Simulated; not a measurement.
**What CaTiO3 (model cell, started as cubic perovskite with Ti in the octahedra) distorts into**

Wanted: the energy along a soft mode of CaTiO3 (model cell, started as cubic perovskite with Ti in the octahedra) and the structure at the end.

Main program and level: unnamed code; DFT LDA, scalar-relativistic, plane waves, PAW; PAW set soft_1.

**1. Set-up**

Symmetry: Pm-3m, No. 221, cubic system. Conventional cell: a = 3.804 Å, b = 3.804 Å, c = 3.804 Å, α = 90.00°, β = 90.00°, γ = 90.00°. Ca has 12 O at 2.69 Å nearest. Nearest to Ti lie 6 O at 1.90 Å. Nearest to O lie 2 Ti at 1.90 Å and 4 Ca at 2.69 Å. Farther neighbours and most contacts between anions are not listed.

**2. The dispersion**

The cell comes from relaxations at this level that are not shown. Stability and thermal properties need the whole zone. Linear response on a 4×4×4 q mesh gives force constants as far as a supercell of that size would, and the tensors from the zone-centre run are typed in so that the long-range dipole term is interpolated apart.

File input.yaml:

```yaml
crystal:
  lattice:
    - [3.8043919271, 0.0, 0.0]
    - [0.0, 3.8043919271, 0.0]
    - [0.0, 0.0, 3.8043919271]
  atoms:
    - { symbol: Ca, position: [0.0, 0.0, 0.0] }
    - { symbol: Ti, position: [0.5, 0.5, 0.5] }
    - { symbol: O, position: [0.5, 0.5, 0.0] }
    - { symbol: O, position: [0.5, 0.0, 0.5] }
    - { symbol: O, position: [0.0, 0.5, 0.5] }
kpoints:
  mp_grid: { grid: [8, 8, 8] }
hamiltonian:
  xc: lda
  pseudopotentials: { kind: paw, paw: { folder: soft_1 }, xc_functional: pbe }
scf:
  occupations: { method: fixed }
output:
  eigenvalues: true
phonons:
  method: dfpt
  qmesh: [4, 4, 4]
  temperatures: { t_max: 1000, t_step: 50 }
  qpath:
    path:
      - [[0.0, 0.0, 0.0], [0.0, 0.5, 0.0], [0.5, 0.5, 0.0], [0.0, 0.0, 0.0], [0.5, 0.5, 0.5], [0.0, 0.5, 0.0]]
      - [[0.5, 0.5, 0.5], [0.5, 0.5, 0.0]]
    npoints: 10
  non_analytic_term:
    high_frequency_dielectric_tensor: [[6.2836, 0.0, 0.0], [0.0, 6.2836, 0.0], [0.0, 0.0, 6.2836]]
    born_effective_charges:
      - { species: Ca, tensor: [[2.5814, 0.0, 0.0], [0.0, 2.5814, 0.0], [0.0, 0.0, 2.5814]] }
      - { species: Ti, tensor: [[7.278, 0.0, 0.0], [0.0, 7.278, 0.0], [0.0, 0.0, 7.278]] }
      - { species: O, tensor: [[-2.0488, 0.0, 0.0], [0.0, -2.0488, 0.0], [0.0, 0.0, -5.7617]] }
      - { species: O, tensor: [[-2.0488, 0.0, 0.0], [0.0, -5.7617, 0.0], [0.0, 0.0, -2.0488]] }
      - { species: O, tensor: [[-5.7617, 0.0, 0.0], [0.0, -2.0488, 0.0], [0.0, 0.0, -2.0488]] }
    source: "zone-centre run at this cell"
```

Started as:

```sh
$ dft run input.yaml --threads 4 --pin off --max-ram 16384MiB --backend cpu --events-out ev --progress --plain --runs-dir out
```

Numbers of over 12 decimals in the logs are rounded to 6 here.

What it wrote:

```text
Engine: dft, x86_64-unknown-linux-gnu
Pseudopotentials: kind: paw
Pseudopotential: Ca, paw, valence charge 10, recommended cutoff 420 eV (normal), soft_1/Ca.paw
Pseudopotential: Ti, paw, valence charge 12, recommended cutoff 420 eV (normal), soft_1/Ti.paw
Pseudopotential: O, paw, valence charge 6, recommended cutoff 420 eV (normal), soft_1/O.paw
Functional definition: SPW92
  exchange = slater_x
  correlation = pw_c
Crystal: 5 atoms, lattice volume = 55.062 Å³
Basis set: ecut = 420 eV, 1045 PW (Γ), exchange–correlation on 54×54×54 points (8 copies of the dense FFT grid, shifted against one another)
Bands: 25, of which v1, the nominal top of the filled ones, is band 20 counted from 1 (19 counted from 0)
Symmetry: 48 space group operations
k-points: 35 of 512
Non-local potential: Ca, projectors of the file, l = 0: 3, l = 1: 2, l = 2: 2
Non-local potential: Ti, projectors of the file, l = 0: 3, l = 1: 2, l = 2: 3, l = 3: 1
Non-local potential: O, projectors of the file, l = 0: 2, l = 1: 2, l = 2: 1
PAW form: soft (Blöchl's): semilocal exchange-correlation on the pseudo side does not see the compensation charge
PAW frozen core: Ca, regenerated for the run's functional, and the local potential with it (the file was generated under x = pbe(κ = 0.804, μ = 0.219515), c = pbe(β = 0.066725))
PAW frozen core: Ti, regenerated for the run's functional, and the local potential with it (the file was generated under x = pbe(κ = 0.804, μ = 0.219515), c = pbe(β = 0.066725))
PAW frozen core: O, regenerated for the run's functional, and the local potential with it (the file was generated under x = pbe(κ = 0.804, μ = 0.219515), c = pbe(β = 0.066725))
PAW one-centre angular grid: Ca, 110 points (default); XC on 64 Gauss nodes
PAW one-centre angular grid: Ti, 590 points (default); XC on 64 Gauss nodes
PAW one-centre angular grid: O, 110 points (default); XC on 64 Gauss nodes
Initial density: superposition of atomic densities (chi_scale 0.1, normalization cell, long waves kept (reshape's long-wave potential 0.00 eV rms))
Initial wavefunctions: pseudopotential atomic-orbital guess
Functional: x = slater, c = lda
SCF iter   1: F=—  HF=-5897.709181 eV  |F-HF|=—  |Δ(HF+E_count)|=         —  Δρ=5.63e-2  dr2=1.43e0  ethr=3.10e-3  ⟨swp⟩=4.7  Hψ=3507  notcnv=0  defer=54
preconditioner: auto → Resta (q_TF=auto, 2.587 Å⁻¹)  ε∞=5.1  [insulator: Δε(μ)=1.838 eV  Ē_g=13.564 eV  n_scr=18 (ndim 8)  ℏωp=27.4 eV  f_vac=0.000  ε∞_Penn≈5.1]
SCF iter   2: F=—  HF=-5897.389362 eV  |F-HF|=—  |Δ(HF+E_count)|=   3.20e-1  Δρ=2.76e-2  dr2=3.66e-1  ethr=3.10e-3  ⟨swp⟩=2.3  Hψ=1786  notcnv=0  defer=67
SCF iter   3: F=—  HF=-5897.331494 eV  |F-HF|=—  |Δ(HF+E_count)|=   5.79e-2  Δρ=1.29e-2  dr2=6.88e-2  ethr=9.15e-4  ⟨swp⟩=2.8  Hψ=1933  notcnv=0  defer=81
SCF iter   4: F=—  HF=-5897.322332 eV  |F-HF|=—  |Δ(HF+E_count)|=   9.16e-3  Δρ=6.20e-3  dr2=1.90e-2  ethr=1.72e-4  ⟨swp⟩=2.8  Hψ=1420  notcnv=0  defer=86
SCF iter   5: F=—  HF=-5897.319412 eV  |F-HF|=—  |Δ(HF+E_count)|=   2.92e-3  Δρ=1.76e-3  dr2=1.42e-3  ethr=4.76e-5  ⟨swp⟩=2.7  Hψ=1256  notcnv=0  defer=95
SCF iter   6: F=—  HF=-5897.319327 eV  |F-HF|=—  |Δ(HF+E_count)|=   8.57e-5  Δρ=3.82e-4  dr2=6.84e-5  ethr=3.55e-6  ⟨swp⟩=2.1  Hψ=1242  notcnv=0  defer=97
SCF iter   7: F=—  HF=-5897.319339 eV  |F-HF|=—  |Δ(HF+E_count)|=   1.21e-5  Δρ=5.79e-5  dr2=1.71e-6  ethr=1.71e-7  ⟨swp⟩=2.3  Hψ=1395  notcnv=0  defer=66
SCF iter   8: F=—  HF=-5897.319335 eV  |F-HF|=—  |Δ(HF+E_count)|=   3.33e-6  Δρ=6.47e-6  dr2=1.85e-8  ethr=4.29e-9  ⟨swp⟩=2.8  Hψ=1637  notcnv=0  defer=59
SCF iter   9: F=—  HF=-5897.319335 eV  |F-HF|=—  |Δ(HF+E_count)|=   5.31e-9  Δρ=1.09e-6  dr2=5.55e-10  ethr=4.62e-11  ⟨swp⟩=2.5  Hψ=1472  notcnv=0  defer=59
SCF iter  10: F=—  HF=-5897.319335 eV  |F-HF|=—  |Δ(HF+E_count)|=  7.64e-11  Δρ=2.09e-7  dr2=1.25e-11  ethr=1.39e-12  ⟨swp⟩=2.0  Hψ=1250  notcnv=0  defer=59
SCF iter  11: F=-5897.319335 eV  HF=-5897.319335 eV  |F-HF|=0.00e0  |Δ(HF+E_count)|=  1.82e-12  Δρ=2.21e-8  dr2=4.35e-13  ethr=1.00e-12  ⟨swp⟩=10.9  Hψ=4939  notcnv=0
SCF 1 converged in 11 iterations: F = -5897.319335 eV  dr2 = 4.35e-13
  greatest PAW one-centre occupation: 0.998 electrons in one spin orbital (limit 2), on the Ti atom at site 1 (counted from 0), in its partial waves of l = 0
NSCF: frozen V_eff on 35 k-points
NSCF: frozen V_eff on 125 k-points
DFPT response loops at q = (0, 0, 0) (fractional): preconditioner auto → none (the input reference at scf.mixing.eps_inf says where Resta's filter doesn't serve); β = 0.50; Broyden in place of MSR1
NSCF: frozen V_eff on 400 k-points
DFPT response loops at q = (0, 0, 0.25) (fractional): preconditioner auto → Resta (q_TF=auto, 2.587 Å⁻¹)  ε∞=5.6 (no band partly filled); β = 1.00, the filter's whole step (`scf.mixing.beta` (0.50) is not read by the response loops at its default; to damp them type it under 1.00, their step now; it binds the ground state too); Broyden in place of MSR1
NSCF: frozen V_eff on 250 k-points
DFPT response loops at q = (0, 0, -0.5) (fractional): mixed as the last ones told, above
NSCF: frozen V_eff on 640 k-points
DFPT response loops at q = (0, 0.25, 0.25) (fractional): mixed as the last ones told, above
NSCF: frozen V_eff on 400 k-points
DFPT response loops at q = (0, 0.25, -0.5) (fractional): mixed as the last ones told, above
NSCF: frozen V_eff on 250 k-points
DFPT response loops at q = (0, -0.5, -0.5) (fractional): mixed as the last ones told, above
NSCF: frozen V_eff on 1024 k-points
DFPT response loops at q = (0.25, 0.25, 0.25) (fractional): mixed as the last ones told, above
NSCF: frozen V_eff on 640 k-points
DFPT response loops at q = (0.25, 0.25, -0.5) (fractional): mixed as the last ones told, above
NSCF: frozen V_eff on 400 k-points
DFPT response loops at q = (0.25, -0.5, -0.5) (fractional): mixed as the last ones told, above
NSCF: frozen V_eff on 250 k-points
DFPT response loops at q = (-0.5, -0.5, -0.5) (fractional): mixed as the last ones told, above
SCF converged after 11 iterations
Free energy (F): -5897.319335 eV
Harris-Foulkes:  -5897.319335 eV  (|F-HF|=0.00e0)
Internal energy: -5897.319335 eV  (E = F + TS)
E sigma→0 (E₀):  -5897.319335 eV
Fermi energy:    9.538776 eV
--- Per-component energies (eV) ---
  E_band       = -265.887298
  E_kinetic    = 1040.391527
  E_local      = -2458.688054  (includes V_loc(G=0)·N_el)
  E_nonlocal   = 318.126515
  E_hartree    = 895.983736
  E_xc         = -456.045077
  E_vxc        = -579.125250  (∫ρ·V_xc dr)
  E_paw        = -2270.226802  (= ΣΔE_a)
  E_vpaw       = -378.561860  (= ΣTr[D̂ρ^β])
  E_aug_tail   = 0.002372  (compensation charges beyond the density's cutoff)
  E_ewald      = -2967.763434
  E_core_change = 0.899881  (= ΣΔE_core)
  E_smearing   = -0.000000  (= −TS)
  E_closure    = -0.000000  (closes the sum)
  Σ components = -5897.319335   (vs F -5897.319335, Δ=0.00e0)
--- Band table (eV; the first three rows and the last of 35) ---
  k-point 0: bands = [... 16 lower, 8.2577, 9.1219, 9.1219, 9.1219, 11.4245, 11.4245, 11.4245, 14.0640, ... 1 higher]
  k-point 1: bands = [... 16 lower, 8.1034, 8.5770, 9.0264, 9.0264, 11.4557, 11.8323, 11.8323, 14.2555, ... 1 higher]
  k-point 2: bands = [... 16 lower, 7.5827, 7.7706, 8.9087, 8.9087, 11.5337, 12.6522, 12.6522, 14.4287, ... 1 higher]
  k-point 34: bands = [... 16 lower, 5.0008, 9.5388, 9.5388, 9.5388, 14.3907, 14.3907, 14.3907, 15.3618, ... 1 higher]
--- Phonons (Γ-DFPT): 4 representative perturbations + reference (Σ response iterations 12) ---
  ASR residual: 1.626e-5 → 0.000e0 eV/Å²; symmetrization residual: 4.369e-6 eV/Å²
  ASR residual per site (eV/Å²): 2.24e-6 3.47e-6 1.63e-5 1.63e-5 1.63e-5
  Γ frequencies (cm⁻¹): -146.79 -146.79 -146.79 0.00 0.00 0.00 131.11 131.11 131.11 185.25 185.25 185.25 614.82 614.82 614.82
--- Phonons (arbitrary-q DFPT): 10 irreducible q on the 4×4×4 mesh ---
  q = [0.0000, 0.0000, 0.0000] (star 1, of the zone-centre solve; hermiticity 4.94e-7, symmetrization 3.79e-13): -146.79 -146.79 -146.79 -0.00 0.00 0.00 131.11 131.11 131.11 185.25 185.25 185.25 614.82 614.82 614.82
  q = [0.0000, 0.0000, 0.2500] (star 6, 9 solved perturbations in 1560 linear systems a pass and spin channel, the states on 200 of 512 k-point pairs; hermiticity 2.49e-7, symmetrization 5.79e-14): -100.45 -100.45 71.00 71.00 159.38 162.13 162.13 174.42 220.01 221.56 221.56 477.58 606.06 606.06 854.60
  q = [0.0000, 0.0000, -0.5000] (star 3, 9 solved perturbations in 975 linear systems a pass and spin channel, the states on 125 of 512 k-point pairs; hermiticity 1.27e-7, symmetrization 2.63e-13): 39.07 39.07 73.20 73.20 139.87 139.87 202.56 204.37 269.55 284.77 284.77 538.64 595.87 595.87 838.57
  q = [0.0000, 0.2500, 0.2500] (star 12, 9 solved perturbations in 2460 linear systems a pass and spin channel, the states on 320 of 512 k-point pairs; hermiticity 2.96e-7, symmetrization 2.59e-14): -108.23 -48.60 23.13 101.99 135.56 182.27 207.01 207.63 225.16 322.17 373.25 474.71 597.14 622.05 875.28
  q = [0.0000, 0.2500, -0.5000] (star 12, 15 solved perturbations on 200 of 512 k-point pairs; hermiticity 1.37e-7, symmetrization 6.05e-15): -117.20 45.89 60.47 60.60 134.27 194.88 210.35 240.83 282.65 389.82 394.48 525.86 586.75 614.76 870.44
  q = [0.0000, -0.5000, -0.5000] (star 3, 9 solved perturbations in 975 linear systems a pass and spin channel, the states on 125 of 512 k-point pairs; hermiticity 1.15e-7, symmetrization 3.87e-14): -209.26 -28.14 -28.14 76.69 134.96 236.81 236.81 280.38 280.38 443.09 505.46 505.46 576.08 607.05 882.65
  q = [0.2500, 0.2500, 0.2500] (star 8, 4 solved perturbations in 1376 linear systems a pass and spin channel, the states on 512 of 512 k-point pairs; hermiticity 1.84e-7, symmetrization 1.87e-13): -96.12 -94.82 -94.82 72.63 72.63 91.31 304.62 308.11 308.11 372.24 372.24 470.71 610.27 610.27 894.76
  q = [0.2500, 0.2500, -0.5000] (star 12, 9 solved perturbations in 2460 linear systems a pass and spin channel, the states on 320 of 512 k-point pairs; hermiticity 1.34e-7, symmetrization 3.19e-14): -137.82 -101.74 -81.90 67.70 72.47 98.24 304.35 322.23 381.74 385.74 410.91 511.13 597.49 604.69 895.37
  q = [0.2500, -0.5000, -0.5000] (star 6, 9 solved perturbations in 1560 linear systems a pass and spin channel, the states on 200 of 512 k-point pairs; hermiticity 1.58e-7, symmetrization 1.86e-14): -215.18 -124.36 -124.36 86.71 86.71 88.60 326.35 376.87 376.87 436.03 487.95 487.95 587.63 593.14 905.77
  q = [-0.5000, -0.5000, -0.5000] (star 1, 4 solved perturbations in 350 linear systems a pass and spin channel, the states on 125 of 512 k-point pairs; hermiticity 7.19e-8, symmetrization 3.10e-13): -221.15 -221.15 -221.15 95.35 95.35 95.35 428.94 428.94 428.94 458.18 458.18 458.18 577.70 577.70 918.26
  sum rule: each row above includes the acoustic sum rule's correction from the zone centre's row sums; it moved no ω² by more than (0.53 cm⁻¹)²
  mesh force constants: q→R imaginary residual 1.33e-18; ASR residual 1.626e-5 → 0.000e0 eV/Å²; symmetrization residual 2.487e-14 eV/Å²
  interpolated dispersion: 63 rows × 15 modes
  density of states and harmonic sums: on the 16×16×16 q-mesh, interpolated from the force constants of a 4×4×4 supercell (with the dipole–dipole term of supplied tensors)
  largest difference from the sums on the solved wave vectors: F 6.71e-3 eV, S 1.09e-5 and C_V 6.04e-6 eV/K
  zero-point energy: 0.279683 eV/cell   skipped modes (ω ≤ 0): 364, of them read as no rigid motion or as one in doubt: 361 (2.197e0 modes/cell left out, lowest -221.15 cm⁻¹)   left out of the sums: 1.46e-1 of the cell's modes: C_V's classical limit lies that fraction below 3 k_B per atom; for a crystal, a wire or a layer, F and S can be off by more, and a phonons.interpolated_qmesh denser along its periods is the remedy for the sampling
```

Elapsed: 2.9 min, on 4 threads of AMD EPYC 9R45, shared host; peak memory 2 GiB.

This step gave:

```yaml
gap_on_the_k_mesh: 1.886 eV
volume_per_atom: 11.01 Å³
sum_rule_residual_before_enforcement: 1.63e-5 eV/Å²
lowest_frequency_on_the_path: -221.1 cm⁻¹
point_group: m-3m
highest_frequency_on_the_path_or_at_a_solved_wavevector: 918.3 cm⁻¹
highest_optical_mode_at_the_zone_centre_no_lo_to_term: 614.8 cm⁻¹
lowest_optical_zone_centre_mode: -146.8 cm⁻¹
lowest_mode_on_the_q_mesh_acoustic_modes_at_gamma_apart: -221.2 cm⁻¹
```

Frequencies (cm⁻¹) solved at each irreducible wavevector; negative means imaginary. Frequencies by wavevector, by row:

| q in reciprocal lattice units | star | mode 1 | mode 2 | mode 3 | mode 4 | mode 13 | mode 14 | mode 15 |
| --- | --- | --- | --- | --- | --- | --- | --- | --- |
| 0 0 0 | 1 | -146.8 | -146.8 | -146.8 | 0 | 614.8 | 614.8 | 614.8 |
| 0 0 0.25 | 6 | -100.5 | -100.5 | 71 | 71 | 606.1 | 606.1 | 854.6 |
| 0 0 -0.5 | 3 | 39.1 | 39.1 | 73.2 | 73.2 | 595.9 | 595.9 | 838.6 |
| 0 0.25 0.25 | 12 | -108.2 | -48.6 | 23.1 | 102 | 597.1 | 622 | 875.3 |
| 0 0.25 -0.5 | 12 | -117.2 | 45.9 | 60.5 | 60.6 | 586.8 | 614.8 | 870.4 |
| 0 -0.5 -0.5 | 3 | -209.3 | -28.1 | -28.1 | 76.7 | 576.1 | 607 | 882.6 |
| 0.25 0.25 0.25 | 8 | -96.1 | -94.8 | -94.8 | 72.6 | 610.3 | 610.3 | 894.8 |
| 0.25 0.25 -0.5 | 12 | -137.8 | -101.7 | -81.9 | 67.7 | 597.5 | 604.7 | 895.4 |
| 0.25 -0.5 -0.5 | 6 | -215.2 | -124.4 | -124.4 | 86.7 | 587.6 | 593.1 | 905.8 |
| -0.5 -0.5 -0.5 | 1 | -221.2 | -221.2 | -221.2 | 95.3 | 577.7 | 577.7 | 918.3 |

Interpolated from a 4×4×4 q mesh, with the LO-TO term (at Γ the limit along the path; where Γ stands inside the path, tables give the limit on arrival). The phonon branches at the labelled points (cm⁻¹):

| point | branch 1 | branch 2 | branch 3 | branch 4 | branch 12 | branch 13 | branch 14 | branch 15 |
| --- | --- | --- | --- | --- | --- | --- | --- | --- |
| Γ | -147 | -147 | 0 | 0 | 430 | 615 | 615 | 859 |
| halfway | -100 | -100 | 71 | 71 | 478 | 606 | 606 | 855 |
| X | 39 | 39 | 73 | 73 | 539 | 596 | 596 | 839 |
| halfway | -117 | 46 | 60 | 61 | 526 | 587 | 615 | 870 |
| M | -209 | -28 | -28 | 77 | 506 | 576 | 607 | 883 |
| halfway | -108 | -49 | 23 | 102 | 475 | 597 | 622 | 875 |
| Γ | -147 | -147 | 0 | 0 | 430 | 615 | 615 | 859 |
| halfway | -96 | -95 | -95 | 73 | 471 | 610 | 610 | 895 |
| R | -221 | -221 | -221 | 95 | 458 | 578 | 578 | 918 |
| halfway | -138 | -102 | -82 | 68 | 511 | 598 | 605 | 895 |
| X | 39 | 39 | 73 | 73 | 539 | 596 | 596 | 839 |
| jump to R | -221 | -221 | -221 | 95 | 458 | 578 | 578 | 918 |
| halfway | -215 | -124 | -124 | 87 | 488 | 588 | 593 | 906 |
| M | -209 | -28 | -28 | 77 | 506 | 576 | 607 | 883 |

Symmetry leaves 10 wavevectors to solve. The lowest mode among them, the acoustic zeros apart, lies at q = (-0.5, -0.5, -0.5) and is imaginary, 221.2i cm⁻¹, so the energy falls along it.

**3. The mode frozen in, largest atomic shift 0 Å**

The mode followed lies at q = (-0.5, -0.5, -0.5) with frequency 221.1i cm⁻¹ and is 3-fold degenerate, the softest among the wavevectors solved. At small amplitude the distorted cell has space group no. 167 by a symmetry search on the positions. The undistorted cell that holds it gives the zero of energy on the same k mesh.

System of this step: CaTiO3 (model cell, started as cubic perovskite with Ti in the octahedra). It takes space group Pm-3m (No. 221, cubic). The conventional cell has a = 3.804 Å, b = 3.804 Å, c = 3.804 Å, α = 90.00°, β = 90.00°, γ = 90.00°. Nearest to Ca lie 12 O at 2.69 Å. Ti has 6 O at 1.90 Å nearest. Nearest to O lie 2 Ti at 1.90 Å and 4 Ca at 2.69 Å. Farther neighbours and most contacts between anions are not listed.

File input.yaml:

```yaml
crystal:
  lattice:
    - [3.8043919271, 3.8043919271, 0.0]
    - [3.8043919271, 0.0, 3.8043919271]
    - [3.8043919271, 0.0, -3.8043919271]
  atoms:
    - { symbol: Ca, position: [0.0, 0.0, 0.0] }
    - { symbol: Ca, position: [0.0, 0.5, 0.5] }
    - { symbol: Ti, position: [0.5, 0.25, 0.75] }
    - { symbol: Ti, position: [0.5, 0.75, 0.25] }
    - { symbol: O, position: [0.5, 0.0, 0.0] }
    - { symbol: O, position: [0.5, 0.5, 0.5] }
    - { symbol: O, position: [0.0, 0.5, 0.0] }
    - { symbol: O, position: [0.0, 0.0, 0.5] }
    - { symbol: O, position: [0.5, 0.0, 0.5] }
    - { symbol: O, position: [0.5, 0.5, 0.0] }
kpoints:
  mp_grid: { grid: [8, 8, 8] }
hamiltonian:
  xc: lda
  pseudopotentials: { kind: paw, paw: { folder: soft_1 }, xc_functional: pbe }
scf:
  occupations: { method: gaussian, width: 0.02 }
output:
  forces: true
  stress: true
  eigenvalues: true
```

What it wrote:

```text
[...]
Crystal: 10 atoms, lattice volume = 110.125 Å³
Basis set: ecut = 420 eV, 2109 PW (Γ)
Bands: 50, of which v1, the nominal top of the filled ones, is band 40 counted from 1 (39 counted from 0)
Symmetry: 96 space group operations
[...]
k-points: 29 of 512
[...]
k-point 0: bands = [... 36 lower, 9.1218, 9.5387, 9.5387, 9.5387, 11.4246, 11.4246, 11.4246, 14.0640, ... 5 higher]
  k-point 1: bands = [... 36 lower, 8.9592, 9.4077, 9.4077, 9.4836, 11.6062, 11.6565, 11.6565, 14.2467, ... 5 higher]
  k-point 2: bands = [... 36 lower, 8.6392, 9.0873, 9.0873, 9.3301, 12.0288, 12.1377, 12.1377, 13.9716, ... 5 higher]
  k-point 28: bands = [... 36 lower, 8.2143, 8.2143, 8.7919, 8.7919, 12.7450, 12.7450, 13.6693, 13.6693, ... 5 higher]
[key lines of the parts left out:]
SCF converged after 8 iterations
Free energy (F): -11794.638635 eV
Fermi energy:    10.481654 eV
P = ⅓ Tr σ = -0.0036 GPa (-0.036 kbar)
```

Elapsed: 1.1 s, on 4 threads; peak memory 0.55 GiB.

Numbers from this step:

```
pressure                         : -0.003631 GPa
energy from the undistorted cell : 0 meV/atom
```

At this level the gap is 1.89 eV on the k-mesh of the self-consistent run, which can miss the band edges.

[end of part 1 of 3]

[Logs are printed without paths, hosts, clocks, repeated set-up lines and the standing remarks that a program may print on its own settings, such as how far it seeks lower states.]

[Hosts, paths, dates, database ids (printed as entryN), source tags and the programs' standing remarks are cut or masked in the printed files.]
